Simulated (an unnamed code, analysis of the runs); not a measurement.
# Scatterers in a linear Na chain, part 4 of 5

Aim: how strongly do single defects scatter electrons in this chain?

unnamed code; DFT PBEsol, plane waves, PAW; relaxation of a chain's period (the session's first sound run).

So far, transmission at the energy nearest the Fermi level, one spin: step 5 (the open system, k-mesh 1×1×4, defect one Na replaced by Ga) 0.785.

## Step 7: Transmission between the leads, k-mesh 1×1×3, defect one atom moved sideways, not relaxed

This step: DFT PBEsol, plane waves, PAW; transmission of a junction in a chain (unnamed code).

System of this step: linear Na chain, one atom moved sideways, not relaxed. The cell holds 12 atoms: 12 Na. Its edges and angles: a = 7.500 Å, b = 7.500 Å, c = 40.439 Å, α = 90.0°, β = 90.0°, γ = 90.0°. Regions: held atoms, 8 atoms (8 Na); free atoms, 4 atoms (4 Na). Vacuum lies along a and b. The structure's axis is c.

The transmission is computed for this geometry in the same way.

input.yaml reads:

```yaml
crystal:
  lattice:
    - [7.5, 0.0, 0.0]
    - [0.0, 7.5, 0.0]
    - [0.0, 0.0, 40.4392061477]
  atoms:
    - { symbol: Na, position: [0.5, 0.5, 0.0] }
    - { symbol: Na, position: [0.5, 0.5, 0.083333333] }
    - { symbol: Na, position: [0.5, 0.5, 0.166666667] }
    - { symbol: Na, position: [0.5, 0.5, 0.25] }
    - { symbol: Na, position: [0.5, 0.5, 0.333333333] }
    - { symbol: Na, position: [0.5, 0.5, 0.416666667] }
    - { symbol: Na, position: [0.66, 0.5, 0.5] }
    - { symbol: Na, position: [0.5, 0.5, 0.583333333] }
    - { symbol: Na, position: [0.5, 0.5, 0.666666667] }
    - { symbol: Na, position: [0.5, 0.5, 0.75] }
    - { symbol: Na, position: [0.5, 0.5, 0.833333333] }
    - { symbol: Na, position: [0.5, 0.5, 0.916666667] }
kpoints:
  mp_grid: { grid: [1, 1, 3] }
scf:
  occupations: { method: fermi_dirac, width: 0.05 }
hamiltonian:
  xc: pbesol
output:
  transmission:
    e_range: [-2, 2]
    de: 0.035
    kmesh: [1, 1]
    reduced_basis: true
    leads: [[11, 0]]
  dos: { projected: true, e_range: [-4, 3] }
  write_potential: true
  write_density: true
  volumetric_format: npy
```

Launch:

```console
dft run input.yaml --threads 4 --pin off --max-ram 8192MiB --backend cpu --events-out ev --progress --plain --runs-dir out
```

Numbers of over 12 decimals in the logs are rounded to 6 here.

The log of the run:

```text
[...]
Crystal: 12 atoms, lattice volume = 2274.705 Å³
Basis set: ecut = 420 eV, 44511 PW (Γ)
Bands: 66, of which v1, the nominal top of the filled ones, is band 54 counted from 1 (53 counted from 0)
Symmetry: 4 space group operations
[...]
k-points: 2 of 3
[...]
SCF iter   1: F=—  HF=-17704.054004 eV  |F-HF|=—  |Δ(HF+E_count)|=         —  Δρ=1.44e-3  dr2=2.26e-1  ethr=1.77e-3  ⟨swp⟩=15.0  Hψ=657  notcnv=0
[...]
SCF iter   7: F=-17704.116347 eV  HF=-17704.116347 eV  |F-HF|=1.85e-8  |Δ(HF+E_count)|=   1.60e-6  Δρ=6.76e-7  dr2=4.26e-8  ethr=9.26e-11  ⟨swp⟩=22.0  Hψ=528  notcnv=0
SCF 1 converged in 7 iterations: F = -17704.116347 eV  dr2 = 4.26e-8
[...]
transmission: 51 of 306 steps passed
transmission: 102 of 306 steps passed
[...]
transmission: 306 of 306 steps passed
[...]
SCF converged after 7 iterations
Free energy (F): -17704.116347 eV
[...]
Internal energy: -17704.053609 eV  (E = F + TS)
E sigma→0 (E₀):  -17704.084978 eV
Entropy (-TS):   -0.062738 eV (-5.228 meV/atom)
Fermi energy:    -2.216650 eV
[...]
--- Band table (eV) ---
  k-point 0: bands = [... 50 lower, -2.9575, -2.6827, -2.6783, -2.2200, -2.2168, -1.5914, -1.5724, -0.8067, ... 8 higher]
  k-point 1: bands = [... 50 lower, -2.8877, -2.7943, -2.5464, -2.3923, -2.0252, -1.8126, -1.3341, -1.0694, ... 8 higher]
--- Transmission ---
  basis      : 497 plane waves across, 51 finite elements along
  points     : 1, standing for a mesh of 1 x 1
[...]
filled         : 0.8 meV over the level at which it is neutral
    channels       : 1.000000e0 a spin
[...]
junction   : crystal 0 to crystal 0, 1.68 to 38.75 Å
    transmission   : 9.996888e-1 a spin
[...]
conductance    : 1.3770e14 S/m² at 300 K (1.3770e14 on every other energy)
[...]
resistance     : 2.6522e-6 Ω µm² beyond half of each lead's own
```

It took 11 s on 4 threads of Intel Xeon Gold 6455B (Sapphire Rapids), shared host; peak memory 1.8 GiB; 36 s of CPU time.

This step gave:

| Quantity | Value |
| --- | --- |
| energy at zero smearing | -17704.0850 eV |
| transmission at the energy nearest the Fermi level, one spin | 0.9997 |
| step of the lead's Hamiltonian | 2.1 meV |
| conductance of the junction | 0.9997 G₀ |

Table of transmission, one spin by energy, zero at the Fermi level:

energy (eV), transmission, one spin and a bar:
```
   -2.000       0.00 
   -1.895       0.00 
   -1.790       0.00 
   -1.685       0.00 
   -1.615       0.00 
   -1.510       0.00 
   -1.405       0.00 
   -1.300       0.00 
   -1.195       0.00 
   -1.090       0.00 
   -0.985       0.00 
   -0.915       0.00 
   -0.810       0.97 #############################
   -0.705       0.99 ##############################
   -0.600       1.00 ##############################
   -0.495       1.00 ##############################
   -0.390       1.00 ##############################
   -0.285       1.00 ##############################
   -0.215       1.00 ##############################
   -0.110       1.00 ##############################
   -0.005       1.00 ##############################
    0.100       1.00 ##############################
    0.205       1.00 ##############################
    0.310       1.00 ##############################
    0.415       1.00 ##############################
    0.485       0.99 ##############################
    0.590       0.99 ##############################
    0.695       0.99 ##############################
    0.800       0.99 ##############################
    0.905       0.99 ##############################
    1.010       0.99 ##############################
    1.115       0.99 ##############################
    1.185       0.99 ##############################
    1.290       0.99 ##############################
    1.395       0.99 ##############################
    1.500       0.99 ##############################
    1.605       0.99 ##############################
    1.710       0.99 ##############################
    1.815       0.99 ##############################
    1.885       1.00 ##############################
```

Table of open channels of the lead, one spin by energy, zero at the Fermi level:

| energy (eV) | open channels of the lead, one spin |
| --- | --- |
| -0.915 | 0 |
| -0.810 | 1 |
| -0.705 | 1 |
| -0.600 | 1 |
| -0.495 | 1 |
| -0.390 | 1 |
| -0.285 | 1 |
| -0.215 | 1 |
| -0.110 | 1 |
| -0.005 | 1 |
| 0.100 | 1 |
| 0.205 | 1 |
| 0.310 | 1 |
| 0.415 | 1 |
| 0.485 | 1 |
| 0.590 | 1 |
| 0.695 | 1 |
| 0.800 | 1 |
| 0.905 | 1 |
| 1.010 | 1 |
| 1.115 | 1 |
| 1.185 | 1 |
| 1.290 | 1 |
| 1.395 | 1 |
| 1.500 | 1 |
| 1.605 | 1 |
| 1.710 | 1 |
| 1.815 | 1 |
| 1.885 | 1 |

Projected DOS an atom over height of the atomic layer and energy from the Fermi level. Layers: Na Na Na Na Na Na Na Na Na Na Na Na (hydrogen named only where alone); broadened by a Gaussian of 0.15 eV, since few k-points sample the long cell.

Ten even steps from '_' (0.00 states/eV) to '@' (1.33 states/eV), each cell a mean:
```
::::::::::::::::::::::::
::::::..::::::::::..::::
::----::::--::--::::----
------------------------
------------------------
========================
++==++++++==++==++++++==
************************
@@@@@@@@@@@@@@@@@@@@@@@@
############**##########
..........______........
________________________
________________________
________________________
________________________
________________________
________________________
________________________
________________________
________________________
________________________
________________________
```
Columns: height of the atomic layer (Å) from 0 to 37.1; rows upwards: energy from the Fermi level (eV) from -3.98 to 1.47.

The conductance is 1.000 G₀, with 1 channel a spin open in the lead. The lead's Hamiltonian steps by 2.1 meV, which the program lets pass, though it counts in the error estimate.

## Step 8: Conductance and thermopower from T(E)

This step: Landauer integrals over the computed T(E), interpolated linearly between its energies (analysis of the runs above).

This step gave:

- conductance at 300 K, interpolated from T(E): 0.9996 G₀
- thermopower at 300 K: 0.03138 μV/K
- Lorenz number over L0: 0.9993

T(E) held rigid; rough near sharp steps of T(E). The conductance at 300 K by shift of the leads' level:

shift of the leads' level (eV), log10 conductance at 300 K (G₀) and a bar from the least value:
```
    -0.95       -2.0 
    -0.85       -0.5 ######################
    -0.70        0.0 ##############################
    -0.60        0.0 ##############################
    -0.45        0.0 ##############################
    -0.35        0.0 ##############################
    -0.20        0.0 ##############################
    -0.10        0.0 ##############################
     0.05        0.0 ##############################
     0.15        0.0 ##############################
     0.30        0.0 ##############################
     0.40        0.0 ##############################
     0.55        0.0 ##############################
     0.65        0.0 ##############################
     0.80        0.0 ##############################
     0.90        0.0 ##############################
     1.05        0.0 ##############################
     1.15        0.0 ##############################
     1.30        0.0 ##############################
     1.40        0.0 ##############################
     1.55        0.0 ##############################
     1.65        0.0 ##############################
```

T(E) held rigid; rough near sharp steps of T(E). Table of thermopower at 300 K by shift of the leads' level:

| shift of the leads' level (eV) | thermopower at 300 K (μV/K) |
| --- | --- |
| -0.95 | -482 |
| -0.85 | -171 |
| -0.75 | -18.7 |
| -0.70 | -4.38 |
| -0.60 | -0.312 |
| -0.50 | -0.112 |
| -0.40 | -0.0621 |
| -0.30 | -0.0252 |
| -0.25 | -0.0134 |
| -0.15 | 0.00366 |
| -0.05 | 0.0210 |
| 0.05 | 0.0426 |
| 0.15 | 0.0650 |
| 0.20 | 0.0743 |
| 0.30 | 0.0866 |
| 0.40 | 0.0897 |
| 0.50 | 0.0859 |
| 0.55 | 0.0823 |
| 0.65 | 0.0733 |
| 0.75 | 0.0630 |
| 0.85 | 0.0517 |
| 0.95 | 0.0395 |
| 1.00 | 0.0331 |
| 1.10 | 0.0200 |
| 1.20 | 0.00673 |
| 1.30 | -0.00676 |
| 1.40 | -0.0211 |
| 1.45 | -0.0290 |
| 1.55 | -0.0480 |
| 1.65 | -0.0741 |

The two levels move by half the bias each and T(E) is held rigid. Current from the zero-bias T(E) against bias:

| bias (V) | current from the zero-bias T(E) (μA) |
| --- | --- |
| 0.000 | 0 |
| 0.100 | 7.75 |
| 0.200 | 15.5 |
| 0.300 | 23.2 |
| 0.400 | 31.0 |
| 0.500 | 38.7 |
| 0.600 | 46.5 |
| 0.700 | 54.2 |
| 0.800 | 61.9 |
| 0.900 | 69.6 |
| 1.000 | 77.4 |
| 1.100 | 85.1 |
| 1.200 | 92.8 |
| 1.300 | 100 |
| 1.400 | 108 |
| 1.500 | 116 |
| 1.600 | 123 |
| 1.700 | 129 |
| 1.800 | 133 |
| 1.900 | 137 |
| 2.000 | 141 |

The thermopower is 0.0314 μV/K. The Lorenz ratio is 1.00, where the Wiedemann-Franz law gives 1. Moving the level by up to 0.1 eV either way gives 0.012 to 0.054 μV/K.

## Step 9: Relaxing the junction, defect one Na replaced by Sr

This step: DFT PBEsol, plane waves, PAW; relaxation of a junction in a chain, ends held (unnamed code).

System of this step: linear Na chain, one Na replaced by Sr. The cell holds 12 atoms: 11 Na and 1 Sr. Cell: a = 7.500 Å, b = 7.500 Å, c = 40.961 Å, α = 90.0°, β = 90.0°, γ = 90.0°. Regions: held atoms, 7 atoms (7 Na); free atoms, 5 atoms (4 Na and 1 Sr). Vacuum lies along a and b. The structure's axis is c.

5 atoms at the defect are free to relax, while 7 stay where the perfect chain has them, so that the ends still repeat as a lead.

input.yaml reads:

```yaml
crystal:
  lattice:
    - [7.5, 0.0, 0.0]
    - [0.0, 7.5, 0.0]
    - [0.0, 0.0, 40.9612061477]
  atoms:
    - { symbol: Na, position: [0.5, 0.5, 0.0] }
    - { symbol: Na, position: [0.5, 0.5, 0.082271353] }
    - { symbol: Na, position: [0.5, 0.5, 0.164542706] }
    - { symbol: Na, position: [0.5, 0.5, 0.246814059] }
    - { symbol: Na, position: [0.5, 0.5, 0.329085412] }
    - { symbol: Na, position: [0.5, 0.5, 0.411356764] }
    - { symbol: Sr, position: [0.5, 0.5, 0.5] }
    - { symbol: Na, position: [0.5, 0.5, 0.588643236] }
    - { symbol: Na, position: [0.5, 0.5, 0.670914588] }
    - { symbol: Na, position: [0.5, 0.5, 0.753185941] }
    - { symbol: Na, position: [0.5, 0.5, 0.835457294] }
    - { symbol: Na, position: [0.5, 0.5, 0.917728647] }
kpoints:
  mp_grid: { grid: [1, 1, 2] }
scf:
  occupations: { method: fermi_dirac, width: 0.05 }
hamiltonian:
  xc: pbesol
relax:
  constraints: [{ sites: [0, 1, 2, 3, 9, 10, 11] }]
  f_tol: 0.03
  max_steps: 40
```

The log of the run:

```text
[...]
Crystal: 12 atoms, lattice volume = 2304.068 Å³
Basis set: ecut = 420 eV, 45041 PW (Γ), exchange–correlation on 108×108×576 points (8 copies of the dense FFT grid, shifted against one another)
Bands: 67, of which v1, the nominal top of the filled ones, is band 55 counted from 1 (54 counted from 0)
Symmetry: 16 space group operations
[...]
k-points: 2
[...]
SCF iter   1: F=—  HF=-19719.715111 eV  |F-HF|=—  |Δ(HF+E_count)|=         —  Δρ=1.47e-3  dr2=3.48e-1  ethr=1.77e-3  ⟨swp⟩=19.0  Hψ=853  notcnv=0
[...]
SCF iter   6: F=-19719.752366 eV  HF=-19719.752365 eV  |F-HF|=2.41e-7  |Δ(HF+E_count)|=   1.86e-5  Δρ=3.49e-6  dr2=4.54e-7  ethr=1.31e-8  ⟨swp⟩=5.0  Hψ=394  notcnv=0
SCF 1 converged in 6 iterations: F = -19719.752366 eV  dr2 = 4.54e-7
[...]
relax step   1: F+E_penalty+E_count = -19719.75236551 eV  Δ(F+E_penalty+E_count) = +0.000e0 eV  max|allowed force component| = 1.685e-1 eV/Å  Δτ_max = 0.0000 Å  (6 SCF iters, dr2 threshold 2.25e-5 eV, accepted)
[...]
SCF iter   3: F=-19719.761876 eV  HF=-19719.761877 eV  |F-HF|=5.56e-7  |Δ(HF+E_count)|=   5.27e-6  Δρ=3.48e-6  dr2=1.31e-6  ethr=1.63e-9  ⟨swp⟩=5.5  Hψ=470  notcnv=0
SCF 2 converged in 3 iterations: F = -19719.761876 eV  dr2 = 1.31e-6
relax step   2: F+E_penalty+E_count = -19719.76187603 eV  Δ(F+E_penalty+E_count) = -9.511e-3 eV  max|allowed force component| = 1.343e-1 eV/Å  Δτ_max = 0.0308 Å  (3 SCF iters, dr2 threshold 1.77e-6 eV, accepted)
SCF iter   1: F=—  HF=-19719.779552 eV  |F-HF|=—  |Δ(HF+E_count)|=         —  Δρ=2.33e-4  dr2=3.63e-3  ethr=3.44e-5  ⟨swp⟩=5.0  Hψ=383  notcnv=0
[...]
SCF iter   4: F=-19719.778984 eV  HF=-19719.778985 eV  |F-HF|=5.40e-7  |Δ(HF+E_count)|=   2.71e-6  Δρ=6.58e-6  dr2=8.08e-7  ethr=1.03e-9  ⟨swp⟩=4.0  Hψ=585  notcnv=0
SCF 3 converged in 4 iterations: F = -19719.778984 eV  dr2 = 8.08e-7
relax step   3: F+E_penalty+E_count = -19719.77898404 eV  Δ(F+E_penalty+E_count) = -1.711e-2 eV  max|allowed force component| = 1.771e-2 eV/Å  Δτ_max = 0.1160 Å  (4 SCF iters, dr2 threshold 1.13e-6 eV, accepted)
[...]
SCF iter   3: F=-19719.778984 eV  HF=-19719.778984 eV  |F-HF|=4.39e-9  |Δ(HF+E_count)|=   1.82e-7  Δρ=6.02e-7  dr2=1.63e-8  ethr=9.17e-11  ⟨swp⟩=3.0  Hψ=495  notcnv=0
SCF 4 converged in 3 iterations: F = -19719.778984 eV  dr2 = 1.63e-8
relax step   4: F+E_penalty+E_count = -19719.77898441 eV  Δ(F+E_penalty+E_count) = -3.641e-7 eV  max|allowed force component| = 1.777e-2 eV/Å  Δτ_max = 0.0000 Å  (3 SCF iters, accepted)
SCF converged after 3 iterations
Free energy (F): -19719.778984 eV
[...]
Internal energy: -19719.734046 eV  (E = F + TS)
E sigma→0 (E₀):  -19719.756515 eV
Entropy (-TS):   -0.044938 eV (-3.745 meV/atom)
Fermi energy:    -2.025021 eV
[...]
--- Forces (eV/Å), atoms counted from 1 ---
  atom   1  Na    -0.00000000     0.00000000     0.00000000
  atom   2  Na    -0.00000000     0.00000000    -0.00068131
  atom   3  Na     0.00000000     0.00000000     0.00122856
  atom   4  Na     0.00000000     0.00000000    -0.04755484
  atom   5  Na     0.00000000    -0.00000000     0.00681789
  atom   6  Na    -0.00000000     0.00000000    -0.01777122
  atom   7  Sr    -0.00000000     0.00000000     0.00000000
  atom   8  Na     0.00000000     0.00000000     0.01777122
  atom   9  Na     0.00000000     0.00000000    -0.00681789
  atom  10  Na     0.00000000    -0.00000000     0.04755484
  atom  11  Na     0.00000000     0.00000000    -0.00122856
  atom  12  Na    -0.00000000     0.00000000     0.00068131
  max |Σ_I F_I| component: 5.31e-18 eV/Å
--- Relaxed structure (4 steps of the walk, 4 accepted, 0 SCFs on fresh bases) ---
  F+E_penalty+E_count = -19719.77898441 eV   max|allowed force component| = 1.777e-2 eV/Å
  atoms:
    - { symbol: Na, position: [0.5, 0.5, 0.0] }
    - { symbol: Na, position: [0.5, 0.5, 0.082271] }
    - { symbol: Na, position: [0.5, 0.5, 0.164543] }
    - { symbol: Na, position: [0.5, 0.5, 0.246814] }
    - { symbol: Na, position: [0.5, 0.5, 0.327144] }
    - { symbol: Na, position: [0.5, 0.5, 0.407773] }
    - { symbol: Sr, position: [0.5, 0.5, 0.500000] }
    - { symbol: Na, position: [0.5, 0.5, 0.592227] }
    - { symbol: Na, position: [0.5, 0.5, 0.672856] }
    - { symbol: Na, position: [0.5, 0.5, 0.753186] }
    - { symbol: Na, position: [0.5, 0.5, 0.835457] }
    - { symbol: Na, position: [0.5, 0.5, 0.917729] }
```

It took 7.1 s on 4 threads; peak memory 2 GiB; 25 s of CPU time.

Step by step:

| step | energy less that of the first step (eV) | largest force component (eV/Å) |
| --- | --- | --- |
| 1 | 0.0000 | 0.1685 |
| 2 | -0.0095 | 0.1343 |
| 3 | -0.0266 | 0.0177 |
| 4 | -0.0266 | 0.0178 |

Forces are held to the 16 operations that the run works with; a distortion that breaks them can't arise in this run.

The atoms that moved most (Å):

| atom | dx | dy | dz | length |
| --- | --- | --- | --- | --- |
| Na6 | 0.000 | 0.000 | -0.147 | 0.147 |
| Na8 | 0.000 | 0.000 | 0.147 | 0.147 |
| Na5 | 0.000 | 0.000 | -0.080 | 0.080 |
| Na9 | 0.000 | 0.000 | 0.080 | 0.080 |

Numbers from this step:

- energy at zero smearing: -19719.7565 eV

The largest force component on a free atom ends at 0.018 eV/Å, under the limit of 0.03. Sr ends nearest to Na at 3.78 Å and Na at 3.78 Å.

[end of part 4 of 5]

[Logs are printed without paths, hosts, clocks, repeated set-up lines and the standing remarks that a program may print on its own settings, such as how far it seeks lower states.]

[Hosts, paths, dates, database ids (printed as entryN), source tags and the programs' standing remarks are cut or masked in the printed files.]
